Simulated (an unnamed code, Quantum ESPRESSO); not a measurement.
# Quantum ESPRESSO and the unnamed code on the carriers of Na3SF (invented, antiperovskite type)

Aim: do two plane-wave programs agree on the gap, masses and deformation potentials of Na3SF (invented, antiperovskite type)?

Program: Quantum ESPRESSO 7.5 and the unnamed code. Level of theory: DFT PBEsol, scalar-relativistic, plane waves, GBRV ultrasoft pseudopotentials, in the first sound run; inputs show where later runs differ. Results are calculated unless marked as measured.

### 1. Starting point

It takes space group Pm-3m (No. 221, cubic). Conventional cell: a = 5.143 Å, b = 5.143 Å, c = 5.143 Å, α = 90.00°, β = 90.00°, γ = 90.00°. F has 12 Na at 3.64 Å nearest. Nearest to S lie 6 Na at 2.57 Å. Nearest to Na lie 2 S at 2.57 Å. Farther neighbours and most contacts between anions are not listed.

### 2. Ground state, Quantum ESPRESSO

The self-consistent density of the unstrained cell, on which its band runs build.

scf.in reads:

```
&control
   calculation = 'scf'
   prefix = 'x'
   outdir = './tmp'
   pseudo_dir = './pseudo'
   tprnfor = .true.
   tstress = .true.
/
&system
   ibrav = 0
   nat = 5
   ntyp = 3
   ecutwfc = 45.0
   ecutrho = 270.0
   occupations = 'fixed'
   nbnd = 22
/
&electrons
   conv_thr = 1.0d-12
   mixing_beta = 0.7
   electron_maxstep = 100
/
ATOMIC_SPECIES
 F      18.9984  F.upf
 S      32.0600  S.upf
 Na     22.9898  Na.upf
CELL_PARAMETERS angstrom
     5.143499775    0.000000000    0.000000000
     0.000000000    5.143499775    0.000000000
     0.000000000    0.000000000    5.143499775
ATOMIC_POSITIONS crystal
 F      0.000000000   0.000000000   0.000000000
 S      0.500000000   0.500000000   0.500000000
 Na     0.500000000   0.500000000   0.000000000
 Na     0.500000000   0.000000000   0.500000000
 Na     0.000000000   0.500000000   0.500000000
K_POINTS automatic
 4 4 4 0 0 0
```

Run with:

```console
> OMP_NUM_THREADS=1 mpirun -n 4 pw.x -nk 4 -in scf.in > scf.out
```

Output:

```text
Program PWSCF v.7.5

     This program is part of the open-source Quantum ESPRESSO suite
     for quantum simulation of materials; please cite
         "P. Giannozzi et al., J. Phys.:Condens. Matter 21 395502 (2009);
         "P. Giannozzi et al., J. Phys.:Condens. Matter 29 465901 (2017);
         "P. Giannozzi et al., J. Chem. Phys. 152 154105 (2020);
     in publications or presentations arising from this work. More details at

     Message from routine setup:
     using ibrav=0 with symmetry is DISCOURAGED, use correct ibrav instead

     G-vector sticks info
     --------------------
     sticks:   dense  smooth     PW     G-vecs:    dense   smooth      PW
     Sum        2025    1353    401                68891    37529    6031

     Using Slab Decomposition

     bravais-lattice index     =            0
     lattice parameter (alat)  =       9.7198  a.u.
     unit-cell volume          =     918.2750 (a.u.)^3
     number of atoms/cell      =            5
     number of atomic types    =            3
     number of electrons       =        40.00
     number of Kohn-Sham states=           22
     kinetic-energy cutoff     =      45.0000  Ry
     charge density cutoff     =     270.0000  Ry
     scf convergence threshold =      1.0E-12
     mixing beta               =       0.7000
     number of iterations used =            8  plain     mixing
     Exchange-correlation= SLA  PW   PSX  PSC
                           (   1   4  10   8   0   0   0)

     celldm(1)=   9.719806  celldm(2)=   0.000000  celldm(3)=   0.000000
     celldm(4)=   0.000000  celldm(5)=   0.000000  celldm(6)=   0.000000

     crystal axes: (cart. coord. in units of alat)
               a(1) = (   1.000000   0.000000   0.000000 )
               a(2) = (   0.000000   1.000000   0.000000 )
               a(3) = (   0.000000   0.000000   1.000000 )

     reciprocal axes: (cart. coord. in units 2 pi/alat)
               b(1) = (  1.000000  0.000000  0.000000 )
               b(2) = (  0.000000  1.000000  0.000000 )
               b(3) = (  0.000000  0.000000  1.000000 )

     PseudoPot. # 1 for F  read from file:
     ./pseudo/F.upf
     Pseudo is Ultrasoft, Zval =  7.0
     Using radial grid of  799 points,  4 beta functions with:
                l(1) =   0
                l(2) =   0
                l(3) =   1
                l(4) =   1
     Q(r) pseudized with  8 coefficients,  rinner =    0.950   0.950   0.950

     PseudoPot. # 2 for S  read from file:
     ./pseudo/S.upf
     Pseudo is Ultrasoft + core correction, Zval =  6.0
     Using radial grid of  907 points,  6 beta functions with:
                l(1) =   0
                l(2) =   0
                l(3) =   1
                l(4) =   1
                l(5) =   2
                l(6) =   2
     Q(r) pseudized with  8 coefficients,  rinner =    1.300   1.300   1.300
                                                       1.300   1.300

     PseudoPot. # 3 for Na read from file:
     ./pseudo/Na.upf
     Pseudo is Ultrasoft, Zval =  9.0
     Using radial grid of  819 points,  5 beta functions with:
                l(1) =   0
                l(2) =   0
                l(3) =   1
                l(4) =   1
                l(5) =   2
     Q(r) pseudized with  8 coefficients,  rinner =    1.250   1.250   1.250
                                                       1.250   1.250

     atomic species   valence    mass     pseudopotential
     F                 7.00    18.99840     F ( 1.00)
     S                 6.00    32.06000     S ( 1.00)
     Na                9.00    22.98980     Na( 1.00)

     48 Sym. Ops., with inversion, found

   Cartesian axes

     site n.     atom                  positions (alat units)
         1        F      tau(   1) = (   0.0000000   0.0000000   0.0000000  )
         2        S      tau(   2) = (   0.5000000   0.5000000   0.5000000  )
         3        Na     tau(   3) = (   0.5000000   0.5000000   0.0000000  )
         4        Na     tau(   4) = (   0.5000000   0.0000000   0.5000000  )
         5        Na     tau(   5) = (   0.0000000   0.5000000   0.5000000  )

     number of k points=    10
                       cart. coord. in units 2pi/alat
        k(    1) = (   0.0000000   0.0000000   0.0000000), wk =   0.0312500
        k(    2) = (   0.0000000   0.0000000   0.2500000), wk =   0.1875000
        k(    3) = (   0.0000000   0.0000000  -0.5000000), wk =   0.0937500
        k(    4) = (   0.0000000   0.2500000   0.2500000), wk =   0.3750000
        k(    5) = (   0.0000000   0.2500000  -0.5000000), wk =   0.3750000
        k(    6) = (   0.0000000  -0.5000000  -0.5000000), wk =   0.0937500
        k(    7) = (   0.2500000   0.2500000   0.2500000), wk =   0.2500000
        k(    8) = (   0.2500000   0.2500000  -0.5000000), wk =   0.3750000
        k(    9) = (   0.2500000  -0.5000000  -0.5000000), wk =   0.1875000
        k(   10) = (  -0.5000000  -0.5000000  -0.5000000), wk =   0.0312500

     Dense  grid:    68891 G-vectors     FFT dimensions: (  54,  54,  54)

     Smooth grid:    37529 G-vectors     FFT dimensions: (  45,  45,  45)

     Initial potential from superposition of free atoms

     starting charge      39.9807, renormalised to      40.0000
     Starting wfcs are   23 randomized atomic wfcs

     per-process dynamical memory:    51.7 Mb

     Self-consistent Calculation

     iteration #  1     ecut=    45.00 Ry     beta= 0.70
     Davidson diagonalization with overlap
     ethr =  1.00E-02,  avg # of iterations =  2.7

     total energy              =    -358.01049878 Ry
     estimated scf accuracy    <       0.70374454 Ry

     iteration #  2     ecut=    45.00 Ry     beta= 0.70
     Davidson diagonalization with overlap
     ethr =  1.76E-03,  avg # of iterations =  4.5

     total energy              =    -357.84789438 Ry
     estimated scf accuracy    <       1.98273928 Ry

     iteration #  3     ecut=    45.00 Ry     beta= 0.70
     Davidson diagonalization with overlap
     ethr =  1.76E-03,  avg # of iterations =  3.0

     total energy              =    -358.30641029 Ry
     estimated scf accuracy    <       0.19995274 Ry

     iteration #  4     ecut=    45.00 Ry     beta= 0.70
     Davidson diagonalization with overlap
     ethr =  5.00E-04,  avg # of iterations =  2.0

     total energy              =    -358.30937979 Ry
     estimated scf accuracy    <       0.03842479 Ry

     iteration #  5     ecut=    45.00 Ry     beta= 0.70
     Davidson diagonalization with overlap
     ethr =  9.61E-05,  avg # of iterations =  3.2

     total energy              =    -358.31937908 Ry
     estimated scf accuracy    <       0.00713727 Ry

     iteration #  6     ecut=    45.00 Ry     beta= 0.70
     Davidson diagonalization with overlap
     ethr =  1.78E-05,  avg # of iterations =  2.5

     total energy              =    -358.32081927 Ry
     estimated scf accuracy    <       0.00013629 Ry

     iteration #  7     ecut=    45.00 Ry     beta= 0.70
     Davidson diagonalization with overlap
     ethr =  3.41E-07,  avg # of iterations =  5.2

     total energy              =    -358.32084542 Ry
     estimated scf accuracy    <       0.00001862 Ry

     iteration #  8     ecut=    45.00 Ry     beta= 0.70
     Davidson diagonalization with overlap
     ethr =  4.66E-08,  avg # of iterations =  3.2

     total energy              =    -358.32085040 Ry
     estimated scf accuracy    <       0.00000122 Ry

     iteration #  9     ecut=    45.00 Ry     beta= 0.70
     Davidson diagonalization with overlap
     ethr =  3.05E-09,  avg # of iterations =  3.2

     total energy              =    -358.32085064 Ry
     estimated scf accuracy    <       0.00000021 Ry

     iteration # 10     ecut=    45.00 Ry     beta= 0.70
     Davidson diagonalization with overlap
     ethr =  5.20E-10,  avg # of iterations =  3.2

     total energy              =    -358.32085071 Ry
     estimated scf accuracy    <       0.00000005 Ry

     iteration # 11     ecut=    45.00 Ry     beta= 0.70
     Davidson diagonalization with overlap
     ethr =  1.23E-10,  avg # of iterations =  2.1

     total energy              =    -358.32085072 Ry
     estimated scf accuracy    <          2.7E-09 Ry

     iteration # 12     ecut=    45.00 Ry     beta= 0.70
     Davidson diagonalization with overlap
     ethr =  6.85E-12,  avg # of iterations =  3.9

     total energy              =    -358.32085072 Ry
     estimated scf accuracy    <          1.7E-09 Ry

     iteration # 13     ecut=    45.00 Ry     beta= 0.70
     Davidson diagonalization with overlap
     ethr =  4.24E-12,  avg # of iterations =  2.4

     total energy              =    -358.32085072 Ry
     estimated scf accuracy    <          7.3E-12 Ry

     iteration # 14     ecut=    45.00 Ry     beta= 0.70
     Davidson diagonalization with overlap
     ethr =  1.00E-13,  avg # of iterations =  4.5

     total energy              =    -358.32085072 Ry
     estimated scf accuracy    <          5.7E-11 Ry

     iteration # 15     ecut=    45.00 Ry     beta= 0.70
     Davidson diagonalization with overlap
     ethr =  1.00E-13,  avg # of iterations =  2.0

     total energy              =    -358.32085072 Ry
     estimated scf accuracy    <          1.5E-11 Ry

     iteration # 16     ecut=    45.00 Ry     beta= 0.70
     Davidson diagonalization with overlap
     ethr =  1.00E-13,  avg # of iterations =  2.0

     End of self-consistent calculation

          k = 0.0000 0.0000 0.0000 (  4697 PWs)   bands (ev):

   -50.4049 -50.4018 -50.4018 -22.5273 -22.5273 -22.5273 -22.5172 -22.5172
   -22.5172 -22.4531 -22.4531 -22.4531 -18.8319 -10.3191  -0.8717  -0.8717
    -0.8717  -0.4093  -0.4093  -0.4093   2.2281   5.8432

          k = 0.0000 0.0000 0.2500 (  4713 PWs)   bands (ev):

   -50.4045 -50.4022 -50.4018 -22.5253 -22.5253 -22.5253 -22.5180 -22.5180
   -22.5174 -22.4577 -22.4541 -22.4541 -18.8314 -10.2790  -1.0757  -0.8005
    -0.8005  -0.6507  -0.4720  -0.4720   2.8924   5.5857

          k = 0.0000 0.0000-0.5000 (  4700 PWs)   bands (ev):

   -50.4038 -50.4028 -50.4018 -22.5230 -22.5224 -22.5224 -22.5198 -22.5198
   -22.5175 -22.4626 -22.4553 -22.4553 -18.8310 -10.2382  -1.3231  -0.7714
    -0.6399  -0.6399  -0.6241  -0.6241   4.0006   4.5577

          k = 0.0000 0.2500 0.2500 (  4689 PWs)   bands (ev):

   -50.4041 -50.4023 -50.4020 -22.5286 -22.5236 -22.5220 -22.5204 -22.5185
   -22.5130 -22.4704 -22.4553 -22.4460 -18.8311 -10.2390  -1.1482  -1.0454
    -0.7455  -0.6646  -0.5121  -0.4596   3.4059   5.5416

          k = 0.0000 0.2500-0.5000 (  4670 PWs)   bands (ev):

   -50.4035 -50.4028 -50.4021 -22.5297 -22.5215 -22.5211 -22.5202 -22.5197
   -22.5105 -22.4782 -22.4565 -22.4430 -18.8307 -10.1982  -1.3675  -1.1414
    -0.6250  -0.6175  -0.5579  -0.5279   4.4232   4.5171

          k = 0.0000-0.5000-0.5000 (  4684 PWs)   bands (ev):

   -50.4028 -50.4028 -50.4028 -22.5334 -22.5202 -22.5202 -22.5197 -22.5197
   -22.5068 -22.4875 -22.4578 -22.4374 -18.8303 -10.1573  -1.4085  -1.4085
    -0.6110  -0.6098  -0.4915  -0.4915   4.2164   5.4569

          k = 0.2500 0.2500 0.2500 (  4695 PWs)   bands (ev):

   -50.4038 -50.4023 -50.4023 -22.5298 -22.5264 -22.5264 -22.5147 -22.5147
   -22.5120 -22.4834 -22.4465 -22.4465 -18.8307 -10.1991  -1.1038  -1.0556
    -1.0556  -0.5650  -0.5394  -0.5394   3.8460   5.7435

          k = 0.2500 0.2500-0.5000 (  4676 PWs)   bands (ev):

   -50.4033 -50.4028 -50.4023 -22.5302 -22.5287 -22.5275 -22.5139 -22.5113
   -22.5100 -22.4924 -22.4470 -22.4418 -18.8304 -10.1584  -1.3330  -1.1311
    -0.9080  -0.6745  -0.5440  -0.5153   4.5596   4.9837

          k = 0.2500-0.5000-0.5000 (  4692 PWs)   bands (ev):

   -50.4028 -50.4028 -50.4028 -22.5334 -22.5294 -22.5294 -22.5106 -22.5106
   -22.5068 -22.5022 -22.4453 -22.4374 -18.8301 -10.1180  -1.3035  -1.3035
    -0.8964  -0.6697  -0.5854  -0.5854   4.5734   5.4038

          k =-0.5000-0.5000-0.5000 (  4680 PWs)   bands (ev):

   -50.4028 -50.4028 -50.4028 -22.5333 -22.5333 -22.5333 -22.5123 -22.5068
   -22.5068 -22.5068 -22.4374 -22.4374 -18.8299 -10.0778  -1.1527  -1.1527
    -1.1527  -0.7255  -0.7255  -0.7255   5.0601   5.0601

     highest occupied, lowest unoccupied level (ev):    -0.4093    2.2281

!    total energy              =    -358.32085072 Ry
     estimated scf accuracy    <          1.1E-13 Ry

     The total energy is the sum of the following terms:
     one-electron contribution =    -298.01483952 Ry
     hartree contribution      =     157.35721086 Ry
     xc contribution           =     -60.00813295 Ry
     ewald contribution        =    -157.65508911 Ry

     convergence has been achieved in  16 iterations

     Forces acting on atoms (cartesian axes, Ry/au):

     atom    1 type  1   force =     0.00000000    0.00000000    0.00000000
     atom    2 type  2   force =     0.00000000    0.00000000    0.00000000
     atom    3 type  3   force =     0.00000000    0.00000000    0.00000000
     atom    4 type  3   force =     0.00000000    0.00000000    0.00000000
     atom    5 type  3   force =     0.00000000    0.00000000    0.00000000

     Total force =     0.000000     Total SCF correction =     0.000000

     Computing stress (Cartesian axis) and pressure

          total   stress  (Ry/bohr**3)                   (kbar)     P=       -0.26
  -0.00000180   0.00000000   0.00000000           -0.26        0.00        0.00
   0.00000000  -0.00000180   0.00000000            0.00       -0.26        0.00
   0.00000000   0.00000000  -0.00000180            0.00        0.00       -0.26

     Writing all to output data dir ./tmp/x.save/ :
     XML data file, charge density, pseudopotentials, collected wavefunctions

   JOB DONE.
```

It took 12 s on 4 MPI ranks of Arm Neoverse V2, shared host; peak memory 0.16 GiB; 48 s of CPU time.

A gap read on the k-mesh alone can miss the band edges.

This step gave:

```yaml
free_energy: -4875.2035 eV
energy_per_atom: -975.0407 eV
volume_per_atom: 27.21 Å³
pressure: -0.02600 GPa
gap_on_the_ground_state_mesh: 2.637 eV
```

At this level the gap is 2.64 eV on the k-mesh of the self-consistent run, which can miss the band edges.

(Continued in part 2 of 4.)

[Launcher and loader lines and one remark on files are left out of these logs.]

[Logs are printed without paths, hosts, clocks, repeated set-up lines and the standing remarks that a program may print on its own settings, such as how far it seeks lower states.]

[Hosts, paths, dates, database ids (printed as entryN), source tags and the programs' standing remarks are cut or masked in the printed files.]
